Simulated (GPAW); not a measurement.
# W2NS2 MXene monolayer: work function by functional and basis

Wanted: work functions and dipole of W2NS2 MXene monolayer, with the cost of each level.

Calculated with GPAW 26.7.0; GPAW, PAW setups; layer in a repeated cell with vacuum, relaxation of atoms and in-plane cell, in the first sound run; inputs show where later runs differ.

## Step 1: Set-up

The cell holds 5 atoms: 2 S, 2 W and 1 N. Cell: a = 3.054 Å, b = 3.054 Å, c = 21.977 Å, α = 90.0°, β = 90.0°, γ = 120.0°. Vacuum lies along c.

## Step 2: Relaxation

Forces are removed first; all later runs use this geometry.

Input file run.py:

```python
import json
import numpy as np
from ase import Atoms
from ase.filters import FrechetCellFilter
from ase.optimize import BFGS
from gpaw import GPAW, PW

slab = Atoms(
    ['S', 'W', 'N', 'W', 'S'],
    positions=[
        [-0.00000, 1.76317, 8.00000],
        [1.52695, 0.88159, 9.78361],
        [0.00000, 0.00000, 10.98860],
        [-0.00000, 1.76317, 12.19360],
        [1.52695, 0.88159, 13.97721]],
    cell=[[3.05391, 0.0, 0.0], [-1.52695, 2.64476, 0.0], [0.0, 0.0, 21.9772]],
    pbc=[True, True, True])

slab.calc = GPAW(mode=PW(600), xc='PBE', kpts={'size': (12, 12, 1), 'gamma': True},
                 occupations={'name': 'fermi-dirac', 'width': 0.05}, nbands='160%',
                 convergence={'density': 1e-05}, maxiter=200,
                 symmetry={'tolerance': 1e-3}, txt='slab.txt')
result = {}
# The in-plane cell is free; stress needs a cell that repeats along all three vectors
path = []
opt = BFGS(FrechetCellFilter(slab, mask=[1, 1, 0, 0, 0, 1]), maxstep=0.2)
opt.attach(lambda: path.append((slab.get_potential_energy(), slab.positions.tolist(), slab.get_forces().tolist())))
result['relaxed'] = bool(opt.run(fmax=0.02, steps=45))
result['path'] = path
result['cell'] = slab.cell.tolist()
print('in-plane lattice', slab.cell.cellpar().round(4)[[0, 1, 5]])
energy = slab.get_potential_energy()
fermi = slab.calc.get_fermi_level()
v = slab.calc.get_electrostatic_potential().mean((0, 1)) - fermi
n = slab.calc.get_pseudo_density().mean((0, 1))
L = slab.cell[2, 2]
z = np.arange(len(v)) * L / len(v)
low, high = slab.positions[:, 2].min(), slab.positions[:, 2].max()
below, above = np.interp([low - 5.8, high + 5.8], z, v)
slopes = [np.interp(x, z, np.gradient(v, z)) for x in (low - 5.8, high + 5.8)]
eps = np.array([[slab.calc.get_eigenvalues(k, s) for k in range(len(slab.calc.get_ibz_k_points()))]
                for s in range(slab.calc.get_number_of_spins())]) - fermi
top, bottom = eps[eps < 0].max(), eps[eps > 0].min()
dipole = slab.get_dipole_moment()[2]
print(f'energy {energy:.4f} eV, Fermi level {fermi:.4f} eV, dipole {dipole:.5f} e A')
print(f'potential 5.8 A off the faces, from the Fermi level: lower {below:.4f} eV, upper {above:.4f} eV')
print(f'slope of the potential there: lower {slopes[0]:.5f}, upper {slopes[1]:.5f} eV/A')
print(f'nearest levels on the mesh: {top:.4f} and {bottom:.4f} eV')
print('magnetic moment', round(slab.get_magnetic_moment(), 3))
result.update(energy=energy, fermi=fermi, dipole=dipole, below=below, above=above, slopes=slopes, edges=[top, bottom],
              z=z.tolist(), v=v.tolist(), n=n.tolist(), positions=slab.positions.tolist(),
              forces=slab.get_forces(apply_constraint=False).tolist(), moments=slab.get_magnetic_moments().tolist())
json.dump(result, open('result.json', 'w'))
```

Started as:

```
$ OMP_NUM_THREADS=1 OPENBLAS_NUM_THREADS=1 python run.py
```

The log of the run:

```text
Step          Energy          fmax
BFGS:    0      -40.083930        3.476595
BFGS:    1      -40.442569        2.159765
BFGS:    2      -40.656749        0.586755
BFGS:    3      -40.666827        0.476001
BFGS:    4      -40.708075        0.360861
BFGS:    5      -40.710954        0.378727
BFGS:    6      -40.718454        0.330578
BFGS:    7      -40.717484        0.189334
BFGS:    8      -40.712469        0.035010
BFGS:    9      -40.712182        0.007789
in-plane lattice [  3.0032   3.0032 120.    ]
energy -40.7012 eV, Fermi level 1.7952 eV, dipole 0.00022 e A
potential 5.8 A off the faces, from the Fermi level: lower 4.9907 eV, upper 4.9900 eV
slope of the potential there: lower 0.00003, upper 0.00027 eV/A
nearest levels on the mesh: -0.0005 and 0.0141 eV
magnetic moment 0.0
```

Wall time 17 min (1 thread of Arm Neoverse V1, shared host); peak memory 0.41 GiB.

This step gave:

```
dipole along the normal                    : 2.17e-4 e·Å
levels nearest the Fermi level on the mesh : -4.59e-4, 0.01413 eV from the Fermi level
```

The electrostatic potential energy of an electron (without an applied field's), less the Fermi level, planar mean oscillates, so the rows of the table below give means over windows of 1.93 Å about each position, cut where the curve ends. Its maxima inside the range that stand out by 2 % of the span (Å: eV): 8.6: -6.54, 10.5: -6.57, 11.4: -6.57, 13.4: -6.54. Its minima: 7.9: -22.2, 9.6: -27.7, 11.0: -13.6, 12.4: -27.7, 14.1: -22.2.

Table of electrostatic potential energy of an electron (without an applied field's), less the Fermi level, planar mean by z; means over each step:

z (Å), electrostatic potential energy of an electron (without an applied field's), less the Fermi level, planar mean (eV) and a bar from the least value:
```
     0.96        5.0 ##############################
     2.90        5.0 ##############################
     4.83        5.0 ##############################
     6.76        0.3 #######################
     8.69      -16.2 
    10.62      -12.1 ######
    12.55      -16.3 
    14.48       -7.9 ############
    16.41        4.9 ##############################
    18.34        5.0 ##############################
    20.27        5.0 ##############################
```

The pseudo valence density, planar mean oscillates, so the rows of the table below give means over windows of 1 Å about each position, cut where the curve ends. Its maxima inside the range that stand out by 2 % of the span (Å: e/Å³): 8.3: 0.564, 9.5: 1.64, 11.1: 0.736, 12.5: 1.64, 13.7: 0.564. Its minima: 8.6: 0.524, 10.4: 0.525, 11.6: 0.525, 13.4: 0.524.

Table of pseudo valence density, planar mean by z; means over each step:

```csv
z (Å),"pseudo valence density, planar mean (e/Å³)"
4,2.8e-5
5,5.4e-4
6,0.0116
7,0.200
8,0.490
9,0.849
10,1.00
11,0.665
12,1.02
13,0.827
14,0.488
15,0.191
16,0.0110
17,5.0e-4
18,2.7e-5
```

The relaxation lowered the energy of the cell by 0.632 eV (energies extrapolated to zero smearing; the optimiser's log prints free energies). The largest force left on a free atom is 0.0078 eV/Å.

## Step 3: Plane waves, PBE

With the geometry fixed, the planar mean of the potential gives the vacuum level on each side.

This step: GPAW, PAW setups; slab in vacuum (GPAW 26.7.0).

The cell differs from the one that the last finished run ended in (c 21.977 → 22.162 Å).

run.py: that of step 2 with these lines changed.

```diff
@@ -3,4 +3,2 @@
 from ase import Atoms
-from ase.filters import FrechetCellFilter
-from ase.optimize import BFGS
 from gpaw import GPAW, PW
@@ -10,23 +8,16 @@
     positions=[
-        [-0.00000, 1.76317, 8.00000],
-        [1.52695, 0.88159, 9.78361],
-        [0.00000, 0.00000, 10.98860],
-        [-0.00000, 1.76317, 12.19360],
-        [1.52695, 0.88159, 13.97721]],
-    cell=[[3.05391, 0.0, 0.0], [-1.52695, 2.64476, 0.0], [0.0, 0.0, 21.9772]],
-    pbc=[True, True, True])
+        [0.00000, 1.73392, 8.00000],
+        [1.50162, 0.86696, 9.66084],
+        [-0.00000, -0.00000, 11.08102],
+        [0.00000, 1.73392, 12.50122],
+        [1.50162, 0.86696, 14.16206]],
+    cell=[[3.00324, 0.0, 0.0], [-1.50162, 2.60088, 0.0], [0.0, 0.0, 22.1621]],
+    pbc=[True, True, False])
 
-slab.calc = GPAW(mode=PW(600), xc='PBE', kpts={'size': (12, 12, 1), 'gamma': True},
+slab.calc = GPAW(mode=PW(500), xc='PBE', kpts={'size': (12, 12, 1), 'gamma': True},
                  occupations={'name': 'fermi-dirac', 'width': 0.05}, nbands='160%',
                  convergence={'density': 1e-05}, maxiter=200,
+                 poissonsolver={'dipolelayer': 'xy'},
                  symmetry={'tolerance': 1e-3}, txt='slab.txt')
 result = {}
-# The in-plane cell is free; stress needs a cell that repeats along all three vectors
-path = []
-opt = BFGS(FrechetCellFilter(slab, mask=[1, 1, 0, 0, 0, 1]), maxstep=0.2)
-opt.attach(lambda: path.append((slab.get_potential_energy(), slab.positions.tolist(), slab.get_forces().tolist())))
-result['relaxed'] = bool(opt.run(fmax=0.02, steps=45))
-result['path'] = path
-result['cell'] = slab.cell.tolist()
-print('in-plane lattice', slab.cell.cellpar().round(4)[[0, 1, 5]])
 energy = slab.get_potential_energy()
```

The log of the run:

```text
energy -40.2716 eV, Fermi level 1.7415 eV, dipole -0.00065 e A
potential 5.8 A off the faces, from the Fermi level: lower 4.9822 eV, upper 4.9985 eV
slope of the potential there: lower 0.00005, upper -0.00006 eV/A
nearest levels on the mesh: -0.0486 and 0.0010 eV
magnetic moment 0.0
```

It took 69 s on 1 thread; peak memory 0.25 GiB.

This step gave:

| Property | Result |
| --- | --- |
| dipole along the normal | -6.46e-4 e·Å |
| levels nearest the Fermi level on the mesh | -0.04861, 9.79e-4 eV from the Fermi level |
| upper work function | 4.998 eV |
| lower work function | 4.982 eV |

The electrostatic potential energy of an electron (without an applied field's), less the Fermi level, planar mean oscillates, so the rows of the table below give means over windows of 1.94 Å about each position, cut where the curve ends. Its maxima inside the range that stand out by 2 % of the span (Å: eV): 8.7: -6.60, 10.6: -6.54, 11.5: -6.54, 13.5: -6.59. Its minima: 8.0: -22.1, 9.7: -27.6, 11.1: -13.7, 12.5: -27.6, 14.1: -22.1.

Table of electrostatic potential energy of an electron (without an applied field's), less the Fermi level, planar mean by z; means over each step:

```csv
z (Å),"electrostatic potential energy of an electron (without an applied field's), less the Fermi level, planar mean (eV)"
0.97,4.98
2.91,4.98
4.85,4.97
6.79,0.953
8.73,-16.0
10.67,-12.5
12.61,-16.2
14.55,-7.96
16.49,4.86
18.43,5.00
20.37,5.00
```

The pseudo valence density, planar mean oscillates, so the rows of the table below give means over windows of 1 Å about each position, cut where the curve ends. Its maxima inside the range that stand out by 2 % of the span (Å: e/Å³): 9.6: 1.66, 11.1: 0.739, 12.6: 1.66. Its minima: 10.5: 0.532, 11.6: 0.532.

Table of pseudo valence density, planar mean by z; means over each step:

```csv
z (Å),"pseudo valence density, planar mean (e/Å³)"
4,2.2e-5
5,4.1e-4
6,0.00894
7,0.165
8,0.478
9,0.764
10,1.09
11,0.663
12,0.930
13,0.925
14,0.498
15,0.227
16,0.0147
17,6.7e-4
18,3.5e-5
```

The potential is flat to 5.6e-5 eV/Å where it is read, so the vacuum is wide enough.

## Step 4: OptPBE vdW: xc = "optPBE-vdW"

The same geometry under optPBE-vdW, to see how far the functional moves the levels against the vacuum (the van der Waals functionals take revPBE setups).

run.py: that of step 3 with these lines changed.

```diff
@@ -16,3 +16,3 @@
 
-slab.calc = GPAW(mode=PW(500), xc='PBE', kpts={'size': (12, 12, 1), 'gamma': True},
+slab.calc = GPAW(mode=PW(500), xc='optPBE-vdW', kpts={'size': (12, 12, 1), 'gamma': True},
                  occupations={'name': 'fermi-dirac', 'width': 0.05}, nbands='160%',
```

The log of the run:

```text
energy -86.4707 eV, Fermi level 1.5693 eV, dipole -0.00065 e A
potential 5.8 A off the faces, from the Fermi level: lower 5.2363 eV, upper 5.2526 eV
slope of the potential there: lower 0.00005, upper -0.00006 eV/A
nearest levels on the mesh: -0.0009 and 0.0030 eV
magnetic moment 0.0
```

Wall time 80 s (1 thread); peak memory 0.4 GiB.

This step gave:

| Quantity | Value |
| --- | --- |
| dipole along the normal | -6.45e-4 e·Å |
| levels nearest the Fermi level on the mesh | -9.30e-4, 0.002983 eV from the Fermi level |
| upper work function | 5.253 eV |
| lower work function | 5.236 eV |

The electrostatic potential energy of an electron (without an applied field's), less the Fermi level, planar mean oscillates, so the rows of the table below give means over windows of 1.94 Å about each position, cut where the curve ends. Its maxima inside the range that stand out by 2 % of the span (Å: eV): 8.7: -6.58, 10.6: -6.51, 11.5: -6.51, 13.5: -6.57. Its minima: 8.0: -22.0, 9.7: -27.6, 11.1: -13.6, 12.5: -27.6, 14.1: -22.0.

Table of electrostatic potential energy of an electron (without an applied field's), less the Fermi level, planar mean by z; means over each step:

z (Å), electrostatic potential energy of an electron (without an applied field's), less the Fermi level, planar mean (eV) and a bar from the least value:
```
     0.97        5.2 ##############################
     2.91        5.2 ##############################
     4.85        5.2 ##############################
     6.79        1.1 ########################
     8.73      -16.0 
    10.67      -12.5 #####
    12.61      -16.2 
    14.55       -7.9 ############
    16.49        5.1 ##############################
    18.43        5.3 ##############################
    20.37        5.3 ##############################
```

The pseudo valence density, planar mean oscillates, so the rows of the table below give means over windows of 1 Å about each position, cut where the curve ends. Its maxima inside the range that stand out by 2 % of the span (Å: e/Å³): 8.3: 0.560, 9.6: 1.66, 11.1: 0.740, 12.6: 1.66, 13.9: 0.560. Its minima: 8.7: 0.526, 10.5: 0.531, 11.6: 0.531, 13.5: 0.526.

Pseudo valence density, planar mean against z; means over each step:

```csv
z (Å),"pseudo valence density, planar mean (e/Å³)"
4,3.2e-5
5,5.0e-4
6,0.00935
7,0.165
8,0.478
9,0.763
10,1.09
11,0.664
12,0.930
13,0.924
14,0.498
15,0.227
16,0.0151
17,7.9e-4
18,4.9e-5
```

Force by atom:

```csv
atom,x (eV/Å),y (eV/Å),z (eV/Å),size
S1,0.000,0.000,-0.333,0.333
W2,0.000,0.000,-0.016,0.016
N3,0.000,0.000,0.000,0.000
W4,0.000,0.000,0.016,0.016
S5,0.000,0.000,0.333,0.333
```

The upper face's work function is 5.253 eV, against 4.998 eV in the first plane-wave PBE run at this geometry.

## Step 5: Self-consistent run: xc = "vdW-DF2"

The same geometry under vdW-DF2, to see how far the functional moves the levels against the vacuum (the van der Waals functionals take revPBE setups).

run.py: that of step 4 with these lines changed.

```diff
@@ -16,3 +16,3 @@
 
-slab.calc = GPAW(mode=PW(500), xc='optPBE-vdW', kpts={'size': (12, 12, 1), 'gamma': True},
+slab.calc = GPAW(mode=PW(500), xc='vdW-DF2', kpts={'size': (12, 12, 1), 'gamma': True},
                  occupations={'name': 'fermi-dirac', 'width': 0.05}, nbands='160%',
```

The log of the run:

```text
energy -400.3997 eV, Fermi level 1.5124 eV, dipole -0.00065 e A
potential 5.8 A off the faces, from the Fermi level: lower 5.4042 eV, upper 5.4205 eV
slope of the potential there: lower 0.00003, upper -0.00003 eV/A
nearest levels on the mesh: -0.0068 and 0.0448 eV
magnetic moment 0.0
```

Wall time 81 s (1 thread); peak memory 0.4 GiB.

Numbers from this step:

| Property | Result |
| --- | --- |
| dipole along the normal | -6.46e-4 e·Å |
| levels nearest the Fermi level on the mesh | -0.006824, 0.04482 eV from the Fermi level |
| upper work function | 5.420 eV |
| lower work function | 5.404 eV |

The upper face's work function is 5.420 eV, against 4.998 eV in the first plane-wave PBE run at this geometry.

## Step 6: Self-consistent run: xc = "revPBE"

The same geometry under revPBE, to see how far the functional moves the levels against the vacuum.

run.py: that of step 5 with these lines changed.

```diff
@@ -16,3 +16,3 @@
 
-slab.calc = GPAW(mode=PW(500), xc='vdW-DF2', kpts={'size': (12, 12, 1), 'gamma': True},
+slab.calc = GPAW(mode=PW(500), xc='revPBE', kpts={'size': (12, 12, 1), 'gamma': True},
                  occupations={'name': 'fermi-dirac', 'width': 0.05}, nbands='160%',
```

The log of the run:

```text
energy -38.3375 eV, Fermi level 1.8312 eV, dipole -0.00065 e A
potential 5.8 A off the faces, from the Fermi level: lower 4.8777 eV, upper 4.8940 eV
slope of the potential there: lower 0.00005, upper -0.00005 eV/A
nearest levels on the mesh: -0.0485 and 0.0015 eV
magnetic moment 0.0
```

Run time: 66 s. Hardware: 1 thread; peak memory 0.25 GiB.

This step gave:

```yaml
levels_nearest_the_fermi_level_on_the_mesh: -0.04855, 0.001513 eV from the Fermi level
upper_work_function: 4.894 eV
lower_work_function: 4.878 eV
```

The upper face's work function is 4.894 eV, against 4.998 eV in the first plane-wave PBE run at this geometry.

## Step 7: Self-consistent run: xc = "LDA"

The same geometry under LDA, to see how far the functional moves the levels against the vacuum.

run.py: that of step 6 with these lines changed.

```diff
@@ -16,3 +16,3 @@
 
-slab.calc = GPAW(mode=PW(500), xc='revPBE', kpts={'size': (12, 12, 1), 'gamma': True},
+slab.calc = GPAW(mode=PW(500), xc='LDA', kpts={'size': (12, 12, 1), 'gamma': True},
                  occupations={'name': 'fermi-dirac', 'width': 0.05}, nbands='160%',
```

The log of the run:

```text
energy -45.3042 eV, Fermi level 1.4664 eV, dipole -0.00065 e A
potential 5.8 A off the faces, from the Fermi level: lower 5.2402 eV, upper 5.2565 eV
slope of the potential there: lower 0.00005, upper -0.00006 eV/A
nearest levels on the mesh: -0.0513 and 0.0025 eV
magnetic moment 0.0
```

Elapsed: 66 s, on 1 thread; peak memory 0.25 GiB.

Numbers from this step:

```yaml
levels_nearest_the_fermi_level_on_the_mesh: -0.05129, 0.002500 eV from the Fermi level
upper_work_function: 5.256 eV
lower_work_function: 5.240 eV
```

The electrostatic potential energy of an electron (without an applied field's), less the Fermi level, planar mean oscillates, so the rows of the table below give means over windows of 1.94 Å about each position, cut where the curve ends. Its maxima inside the range that stand out by 2 % of the span (Å: eV): 8.7: -6.31, 10.6: -6.19, 11.5: -6.18, 13.5: -6.30. Its minima: 8.0: -21.8, 9.7: -27.2, 11.1: -13.3, 12.5: -27.2, 14.1: -21.8.

Electrostatic potential energy of an electron (without an applied field's), less the Fermi level, planar mean against z; means over each step:

```csv
z (Å),"electrostatic potential energy of an electron (without an applied field's), less the Fermi level, planar mean (eV)"
0.97,5.24
2.91,5.24
4.85,5.23
6.79,1.18
8.73,-15.7
10.67,-12.2
12.61,-15.9
14.55,-7.74
16.49,5.12
18.43,5.26
20.37,5.26
```

The upper face's work function is 5.256 eV, against 4.998 eV in the first plane-wave PBE run at this geometry.

(Continued in part 2 of 2.)

[Logs are printed without paths, hosts, clocks, repeated set-up lines and the standing remarks that a program may print on its own settings, such as how far it seeks lower states.]

[Hosts, paths, dates, database ids (printed as entryN), source tags and the programs' standing remarks are cut or masked in the printed files.]
